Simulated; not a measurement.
# Lattice dynamics of TlBi (model cell, started as wurtzite)

The cell of TlBi (model cell, started as wurtzite) is at rest. What are its phonons? After the zone centre comes a 2×2×1 q mesh on a 12×12×6 k mesh.

Main program and level: unnamed code; DFT PBEsol, scalar-relativistic, plane waves, PAW.

The structure was built from a prototype and need not be the compound's stable phase.

## Step 1: The structure

The structure is hexagonal, space group P6_3mc (No. 186). The conventional cell has a = 4.844 Å, b = 4.844 Å, c = 7.922 Å, α = 90.00°, β = 90.00°, γ = 120.00°. Nearest to Tl lie 4 Bi at 2.96 to 2.98 Å. Nearest to Bi lie 4 Tl at 2.96 to 2.98 Å. Farther neighbours are not listed.

## Step 2: Zone-centre response

The cell comes from relaxations at this level that are not shown. The zone centre comes first: it holds the modes that light can see, as far as symmetry allows. No field response is asked, since the mesh shows no gap.

input.yaml reads:

```yaml
crystal:
  lattice:
    - [4.8438373941, 0.0, 0.0]
    - [-2.4219186971, 4.1948862351, 0.0]
    - [0.0, 0.0, 7.9220757122]
  atoms:
    - { symbol: Tl, position: [0.3333333333, 0.6666666667, -0.0007403796] }
    - { symbol: Tl, position: [0.6666666667, 0.3333333333, 0.4992596204] }
    - { symbol: Bi, position: [0.3333333333, 0.6666666667, 0.3757403796] }
    - { symbol: Bi, position: [0.6666666667, 0.3333333333, 0.8757403796] }
kpoints:
  mp_grid: { grid: [12, 12, 6] }
hamiltonian:
  xc: pbesol
scf:
  occupations: { method: methfessel_paxton, width: 0.2 }
output:
  eigenvalues: true
phonons:
  method: dfpt
```

On the command line:

```
dft run input.yaml --threads 4 --pin off --max-ram 7168MiB --backend cpu --events-out ev --progress --plain --runs-dir out
```

Numbers of over 12 decimals in the logs are rounded to 6 here.

What it wrote:

```text
Engine: dft, aarch64-unknown-linux-gnu
Pseudopotentials: kind: paw
Pseudopotential: Tl, paw, valence charge 13, recommended cutoff 420 eV (normal), Tl.paw
Pseudopotential: Bi, paw, valence charge 15, recommended cutoff 420 eV (normal), Bi.paw
Functional definition: PBEsol
  exchange = pbesol_x
  correlation = pbesol_c
Crystal: 4 atoms, lattice volume = 160.971 Å³
Basis set: ecut = 420 eV, 3141 PW (Γ), exchange–correlation on 72×72×108 points (8 copies of the dense FFT grid, shifted against one another)
Bands: 34, of which v1, the nominal top of the filled ones, is band 28 counted from 1 (27 counted from 0)
Symmetry: 12 space group operations
k-points: 242 of 864 (irreducible under 2 space group operations, time reversal used)
Non-local potential: Tl, projectors of the file, l = 0: 2, l = 1: 2, l = 2: 2, l = 3: 1
Non-local potential: Bi, projectors of the file, l = 0: 2, l = 1: 2, l = 2: 2, l = 3: 2
PAW form: soft (Blöchl's): semilocal exchange-correlation on the pseudo side does not see the compensation charge
PAW frozen core: Tl, regenerated for the run's functional, and the local potential with it (the file was generated under x = pbe(κ = 0.804, μ = 0.219515), c = pbe(β = 0.066725))
PAW frozen core: Bi, regenerated for the run's functional, and the local potential with it (the file was generated under x = pbe(κ = 0.804, μ = 0.219515), c = pbe(β = 0.066725))
PAW one-centre angular grid: Tl, 590 points (default); XC on 64 Gauss nodes
PAW one-centre angular grid: Bi, 590 points (default); XC on 64 Gauss nodes
Initial density: superposition of atomic densities (neutral atoms: chi_scale 0, normalization atom), corrected by the library's trained network
Initial wavefunctions: pseudopotential atomic-orbital guess
Functional: x = pbesol(κ = 0.804, μ = 0.123457), c = pbesol(β = 0.046)
SCF iter   1: F=—  HF=-47074.325091 eV  |F-HF|=—  |Δ(HF+E_count)|=         —  Δρ=2.19e-3  dr2=1.34e-2  ethr=1.77e-3  ⟨swp⟩=6.0  Hψ=36605  notcnv=0
preconditioner: auto → LDOS  [metal: Δε(μ)=0.013 eV  Ē_g=16.329 eV  σ=0.200 eV  W_gap=0.05  n_scr=34 (ndim 8)  ℏωp=21.9 eV  f_vac=0.128  D(μ)=0.71/eV (n_scr^D=2)  β→1.0]
SCF iter   2: F=—  HF=-47074.323219 eV  |F-HF|=—  |Δ(HF+E_count)|=   1.87e-3  S|Δr|=    0.00e0  Δρ=2.08e-3  dr2=8.28e-3  ethr=2.39e-5  ⟨swp⟩=2.0  Hψ=16954  notcnv=0
SCF iter   3: F=—  HF=-47074.319556 eV  |F-HF|=—  |Δ(HF+E_count)|=   3.66e-3  S|Δr|=    0.00e0  Δρ=1.97e-4  dr2=1.00e-4  ethr=1.48e-5  ⟨swp⟩=2.0  Hψ=14350  notcnv=0
SCF iter   4: F=—  HF=-47074.319549 eV  |F-HF|=—  |Δ(HF+E_count)|=   6.58e-6  S|Δr|=    0.00e0  Δρ=5.20e-5  dr2=6.19e-6  ethr=1.79e-7  ⟨swp⟩=2.0  Hψ=12580  notcnv=0
SCF iter   5: F=—  HF=-47074.319549 eV  |F-HF|=—  |Δ(HF+E_count)|=   6.65e-9  S|Δr|=    0.00e0  Δρ=1.19e-5  dr2=2.67e-7  ethr=1.11e-8  ⟨swp⟩=2.0  Hψ=14895  notcnv=0
SCF iter   6: F=—  HF=-47074.319550 eV  |F-HF|=—  |Δ(HF+E_count)|=   1.08e-6  S|Δr|=    0.00e0  Δρ=2.75e-6  dr2=1.39e-8  ethr=4.77e-10  ⟨swp⟩=2.0  Hψ=12514  notcnv=0
SCF iter   7: F=—  HF=-47074.319550 eV  |F-HF|=—  |Δ(HF+E_count)|=   1.91e-9  S|Δr|=    0.00e0  Δρ=6.28e-7  dr2=5.15e-10  ethr=2.48e-11  ⟨swp⟩=2.0  Hψ=14918  notcnv=0
SCF iter   8: F=—  HF=-47074.319550 eV  |F-HF|=—  |Δ(HF+E_count)|=  1.75e-10  S|Δr|=    0.00e0  Δρ=1.08e-7  dr2=1.44e-11  ethr=1.00e-12  ⟨swp⟩=2.0  Hψ=14959  notcnv=0
SCF iter   9: F=-47074.319550 eV  HF=-47074.319550 eV  |F-HF|=1.46e-11  |Δ(HF+E_count)|=  2.91e-11  S|Δr|=    0.00e0  Δρ=3.84e-8  dr2=2.63e-12  ethr=1.00e-12  ⟨swp⟩=8.5  Hψ=40658  notcnv=0
SCF 1 converged in 9 iterations: F = -47074.319550 eV  dr2 = 2.63e-12
  greatest PAW one-centre occupation: 0.987 electrons in one spin orbital (limit 2), on the Bi atom at site 3 (counted from 0), in its partial waves of l = 2
DFPT response loops at Γ: preconditioner auto → Kerker (q_TF=auto, 2.288 Å⁻¹) (partly filled bands, converged f_vac=0.118); β = 1.00, the filter's whole step (`scf.mixing.beta` (0.50) is not read by the response loops under this deck's `scf.mixing.preconditioner`; to damp them name `kerker` or `kerker_dos`, under which they read `scf.mixing.beta`, and type it under 1.00, their step now; both keys bind the ground state too); Broyden in place of MSR1
SCF converged after 9 iterations
Stability not checked: this state was not tested for a lower state beside it, because cold or Methfessel-Paxton smearing, or corrected tetrahedra, fill the levels in a way that the test cannot read (fill_not_monotonic; see scf.lower_state_search)
Free energy (F): -47074.319550 eV
Harris-Foulkes:  -47074.319550 eV  (|F-HF|=1.46e-11)
Internal energy: -47074.321264 eV  (E = F + TS)
E sigma→0 (E₀):  -47074.319979 eV
Entropy (-TS):   0.001713 eV (0.428 meV/atom)
Fermi energy:    6.919309 eV
--- Per-component energies (eV) ---
  E_band       = -374.727761
  E_kinetic    = 1276.326815
  E_local      = -5989.806301  (includes V_loc(G=0)·N_el)
  E_nonlocal   = 1760.165410
  E_hartree    = 2138.680027
  E_xc         = -753.965727
  E_vxc        = -568.027570  (∫ρ·V_xc dr)
  E_paw        = -41060.130208  (= ΣΔE_a)
  E_vpaw       = -1130.745301  (= ΣTr[D̂ρ^β])
  E_aug_tail   = -0.000875  (compensation charges beyond the density's cutoff)
  E_ewald      = -4445.846439
  E_core_change = 0.256035  (= ΣΔE_core)
  E_smearing   = 0.001713  (= −TS)
  E_closure    = 0.000000  (closes the sum)
  Σ components = -47074.319550   (vs F -47074.319550, Δ=0.00e0)
--- Band table (eV; the first three rows and the last of 242) ---
  k-point 0: bands = [... 24 lower, 6.0327, 6.0607, 6.0607, 7.0455, 7.1024, 7.1024, 9.7705, 9.7705, ... 2 higher]
  k-point 1: bands = [... 24 lower, 6.1108, 6.1151, 6.1151, 7.0075, 7.0075, 7.1035, 9.8621, 9.8701, ... 2 higher]
  k-point 2: bands = [... 24 lower, 6.2711, 6.2711, 6.3383, 6.7763, 6.7763, 7.0120, 10.0576, 10.1264, ... 2 higher]
  k-point 241: bands = [... 24 lower, 4.5968, 4.5968, 5.5218, 5.5218, 7.8956, 7.8956, 10.4059, 10.4059, ... 2 higher]
--- Phonons (Γ-DFPT): 4 representative perturbations + reference, on 242 of 864 k-points (Σ response iterations 12) ---
  k mesh reduced under 2 symmetry operations, with k and −k counted as one. Each operation leaves every solved perturbation unchanged. A smaller set is not used because it would not reduce the number of displacements times k-points to solve
  ASR residual: 3.943e-5 → 0.000e0 eV/Å²; symmetrization residual: 7.390e-5 eV/Å²
  ASR residual per site (eV/Å²): 3.94e-5 3.94e-5 2.07e-5 2.07e-5
  Γ frequencies (cm⁻¹): 0.00 0.00 0.00 4.65 4.65 76.59 101.13 106.36 108.78 108.78 111.00 111.00
  non-analytic LO–TO correction: not included (Born effective charges unavailable; polar crystals: no LO–TO splitting at Γ)
```

The job ended after 2.4 min (4 threads of Arm Neoverse V2, shared host; peak memory 4.1 GiB; 9.3 min of CPU time).

This step gave:

```
volume per atom                                         : 40.24 Å³
gap on the k-mesh                                       : 0 eV
sum-rule residual before enforcement                    : 3.94e-5 eV/Å²
point group                                             : 6mm
highest optical mode at the zone centre (no LO-TO term) : 111 cm⁻¹
lowest optical zone-centre mode                         : 4.65 cm⁻¹
```

Patterns of degenerate modes are one choice out of their space. Modes at Γ, with each element's share of the kinetic energy:

```tsv
mode	frequency (cm⁻¹)	symmetry	Tl %	Bi %
1	0.0	acoustic	49	51
2	0.0	acoustic	49	51
3	0.0	acoustic	49	51
4	4.7	E2	54	46
5	4.7	E2	54	46
6	76.6	B1	57	43
7	101.1	B1	43	57
8	106.4	A1	51	49
9	108.8	E2	46	54
10	108.8	E2	46	54
11	111.0	E1	51	49
12	111.0	E1	51	49
```

Displacements in mode 6 (76.6 cm⁻¹), the largest set to 1:
```
Tl1  0.00  0.00 -1.00
Tl2  0.00  0.00  1.00
Bi3  0.00  0.00 -0.86
Bi4  0.00  0.00  0.86
```

Displacements in mode 12 (111.0 cm⁻¹), the largest set to 1:
```
Tl1  0.00  1.00  0.00
Tl2  0.00  1.00  0.00
Bi3  0.00 -0.98  0.00
Bi4  0.00 -0.98  0.00
```

Before it was imposed, the acoustic sum rule was missed by 3.9e-5 eV/Å². Small misses are needed for a sound result but don't prove that mesh and cutoff are converged. The lowest optical mode is real, 4.7 cm⁻¹.

## Step 3: The dispersion

The mesh has a single point along some directions, so zone-edge points there are not solved. Linear response on a 2×2×1 q mesh gives force constants as far as a supercell of that size would.

input.yaml, as its differences from that of step 2:

```diff
@@ -20 +20,9 @@
   method: dfpt
+  qmesh: [2, 2, 1]
+  temperatures: { t_max: 1000, t_step: 50 }
+  qpath:
+    path:
+      - [[0.0, 0.0, 0.0], [0.5, 0.0, 0.0], [0.33333333, 0.33333333, 0.0], [0.0, 0.0, 0.0], [0.0, 0.0, 0.5], [0.5, 0.0, 0.5], [0.33333333, 0.33333333, 0.5], [0.0, 0.0, 0.5]]
+      - [[0.5, 0.0, 0.5], [0.5, 0.0, 0.0]]
+      - [[0.33333333, 0.33333333, 0.5], [0.33333333, 0.33333333, 0.0]]
+    npoints: 10
```

What it wrote:

```text
[...]
Crystal: 4 atoms, lattice volume = 160.971 Å³
Basis set: ecut = 420 eV, 3141 PW (Γ), exchange–correlation on 72×72×108 points (8 copies of the dense FFT grid, shifted against one another)
Bands: 34, of which v1, the nominal top of the filled ones, is band 28 counted from 1 (27 counted from 0)
[... 1 set-up line as in the run before ...]
k-points: 76 of 864 (time reversal used)
[...]
SCF iter   1: F=—  HF=-47074.325054 eV  |F-HF|=—  |Δ(HF+E_count)|=         —  Δρ=2.19e-3  dr2=1.34e-2  ethr=1.77e-3  ⟨swp⟩=6.0  Hψ=11520  notcnv=0
[...]
SCF iter   9: F=-47074.319550 eV  HF=-47074.319550 eV  |F-HF|=2.91e-11  |Δ(HF+E_count)|=  2.91e-11  S|Δr|=    0.00e0  Δρ=3.87e-8  dr2=2.68e-12  ethr=1.00e-12  ⟨swp⟩=8.2  Hψ=12736  notcnv=0
SCF 1 converged in 9 iterations: F = -47074.319550 eV  dr2 = 2.68e-12
[...]
phonons: the bands overlap, so this run is a metal and interpolates without the dipole-dipole term. If the crystal is really an insulator or semiconductor, its LO-TO splitting is missing
NSCF: frozen V_eff on 76 k-points
[...]
DFPT response loops at q = (0, 0, 0) (fractional): preconditioner auto → Kerker (q_TF=auto, 2.288 Å⁻¹) (partly filled bands, converged f_vac=0.118); β = 1.00, the filter's whole step (`scf.mixing.beta` (0.50) is not read by the response loops under this deck's `scf.mixing.preconditioner`; to damp them name `kerker` or `kerker_dos`, under which they read `scf.mixing.beta`, and type it under 1.00, their step now; both keys bind the ground state too); Broyden in place of MSR1
[...]
SCF converged after 9 iterations
[...]
Free energy (F): -47074.319550 eV
[...]
Internal energy: -47074.321264 eV  (E = F + TS)
E sigma→0 (E₀):  -47074.319979 eV
Entropy (-TS):   0.001713 eV (0.428 meV/atom)
Fermi energy:    6.919309 eV
[...]
--- Band table (eV; the first three rows and the last of 76) ---
  k-point 0: bands = [... 24 lower, 6.0327, 6.0607, 6.0607, 7.0455, 7.1024, 7.1024, 9.7705, 9.7705, ... 2 higher]
  k-point 1: bands = [... 24 lower, 6.1108, 6.1151, 6.1151, 7.0075, 7.0075, 7.1035, 9.8621, 9.8701, ... 2 higher]
  k-point 2: bands = [... 24 lower, 6.2711, 6.2711, 6.3383, 6.7763, 6.7763, 7.0120, 10.0576, 10.1264, ... 2 higher]
  k-point 75: bands = [... 24 lower, 4.2612, 4.2612, 5.6893, 5.6893, 7.7408, 7.7408, 11.0306, 11.0306, ... 2 higher]
--- Phonons (Γ-DFPT): 4 representative perturbations + reference (Σ response iterations 12) ---
  ASR residual: 4.845e-5 → 0.000e0 eV/Å²; symmetrization residual: 5.737e-5 eV/Å²
  ASR residual per site (eV/Å²): 4.64e-5 4.64e-5 4.84e-5 4.84e-5
[...]
--- Phonons (arbitrary-q DFPT): 2 irreducible q on the 2×2×1 mesh ---
  q = [0.0000, 0.0000, 0.0000] (star 1, of the zone-centre solve; hermiticity 2.14e-5, symmetrization 1.07e-10): -0.00 -0.00 0.00 4.65 4.65 76.59 101.13 106.36 108.78 108.78 111.00 111.00
  q = [0.0000, -0.5000, 0.0000] (star 3, 6 solved perturbations on 242 of 864 k-point pairs; hermiticity 2.45e-5, symmetrization 1.49e-10): -18.59 -14.03 11.63 23.05 66.16 81.52 90.65 99.46 111.66 112.09 112.54 113.61
  sum rule: each row above includes the acoustic sum rule's correction from the zone centre's row sums; it moved no ω² by more than (0.25 cm⁻¹)²
  mesh force constants: q→R imaginary residual 1.81e-17; ASR residual 4.845e-5 → 0.000e0 eV/Å²; symmetrization residual 7.105e-15 eV/Å²
  interpolated dispersion: 93 rows × 12 modes
  density of states and harmonic sums: on the 16×16×8 q-mesh, interpolated from the force constants of a 2×2×1 supercell (no non-analytic term)
  largest difference from the sums on the solved wave vectors: F 4.03e-1 eV, S 5.14e-4 and C_V 1.12e-4 eV/K
  zero-point energy: 0.050887 eV/cell   skipped modes (ω ≤ 0): 144, of them read as no rigid motion or as one in doubt: 141 (9.551e-1 modes/cell left out, lowest -18.59 cm⁻¹)   left out of the sums: 7.97e-2 of the cell's modes: C_V's classical limit lies that fraction below 3 k_B per atom; for a crystal, a wire or a layer, F and S can be off by more, and a phonons.interpolated_qmesh denser along its periods is the remedy for the sampling
```

Elapsed: 4.6 min, on 4 threads; peak memory 3.3 GiB; 18 min of CPU time.

Numbers from this step:

```
sum-rule residual before enforcement                          : 4.84e-5 eV/Å²
lowest mode on the q mesh (acoustic modes at Γ apart)         : -18.59 cm⁻¹
highest frequency at a solved wavevector (no LO-TO term at Γ) : 113.6 cm⁻¹
```

Frequencies (cm⁻¹) solved at each irreducible wavevector; negative means imaginary. Frequencies by wavevector, by row:

```tsv
q in reciprocal lattice units	star	mode 1	mode 2	mode 3	mode 4	mode 10	mode 11	mode 12
0 0 0	1	0	0	0	4.7	108.8	111	111
0 -0.5 0	3	-18.6	-14	11.6	23.1	112.1	112.5	113.6
```

Symmetry leaves 2 wavevectors to solve. The lowest mode among them, the acoustic zeros apart, lies at q = (0, -0.5, 0) and is imaginary, 18.6i cm⁻¹, so the energy falls along it.

## Step 4: Another isotope

An isotope changes the mass and not the force constants, so no new electronic calculation is needed; the shifts show which modes move this element.

The same force constants with the mass of Tl changed from 204.380 to 202.972 u (phonopy, no LO-TO term). Both lists are sorted by frequency; levels can cross, so a row need not hold one and the same mode. Modes under 3 cm⁻¹ are left out. Isotope shifts, by row:

```tsv
q	rank	natural mass (cm⁻¹)	changed mass (cm⁻¹)
0 0 0	4	4.65	4.66
0 0 0	5	4.65	4.66
0 0 0	6	76.59	76.74
0 0 0	7	101.1	101.3
0 0 0	8	106.4	106.5
0 0 0	9	108.8	109
0 0 0	10	108.8	109
0 0 0	11	111	111.2
0 0 0	12	111	111.2
0 -0.5 0	1	-18.59	-18.63
0 -0.5 0	2	-14.03	-14.06
0 -0.5 0	3	11.63	11.66
0 -0.5 0	4	23.05	23.09
0 -0.5 0	5	66.16	66.27
0 -0.5 0	6	81.52	81.63
0 -0.5 0	7	90.65	90.84
0 -0.5 0	8	99.46	99.65
0 -0.5 0	9	111.7	111.8
0 -0.5 0	10	112.1	112.2
0 -0.5 0	11	112.5	112.7
0 -0.5 0	12	113.6	113.8
```

A mode of this element alone would shift by +0.35 %. The highest zone-centre frequency without the field goes from 111.0 to 111.2 cm⁻¹ (+0.2 %).

## Step 5: Outcome

| Property | Result |
| --- | --- |
| space group (within 0.01 Å) | P6_3mc |
| volume per atom | 40.2 Å³ |
| electronic character | no gap on this mesh |
| highest optical mode at the zone centre (no LO-TO term) | 111 cm⁻¹ |
| lowest optical zone-centre mode | 4.7 cm⁻¹ |
| lowest mode on the q mesh (acoustic modes at Γ apart) | -18.6 cm⁻¹ |
| imaginary modes on the 2×2×1 q mesh | yes |

**Reading.** Modes are clearly imaginary (beyond 10i cm⁻¹) at 1 of the 2 irreducible wavevectors, most at q = (0, -0.5, 0) (18.6i cm⁻¹), so this structure is not a minimum of the energy. The optical modes at Γ span 5 to 111 cm⁻¹. The q mesh is too sparse to interpolate, so only the solved wavevectors are given. With no gap, or one that is small against the smearing, the frequencies hang on the k mesh and the smearing, most of all near Kohn anomalies. An optical mode within 15 cm⁻¹ of zero is at the mercy of small errors in the force constants, and even its sign is uncertain. Spin-orbit coupling is left out, which can matter for the heavy elements here. The starting cell was built on a prototype and not taken from a measurement, so the phase need not exist. These are harmonic frequencies at zero temperature: anharmonic shifts, linewidths and thermal expansion are left out.

[Logs are printed without paths, hosts, clocks, repeated set-up lines and the standing remarks that a program may print on its own settings, such as how far it seeks lower states.]

[Hosts, paths, dates, database ids (printed as entryN), source tags and the programs' standing remarks are cut or masked in the printed files.]
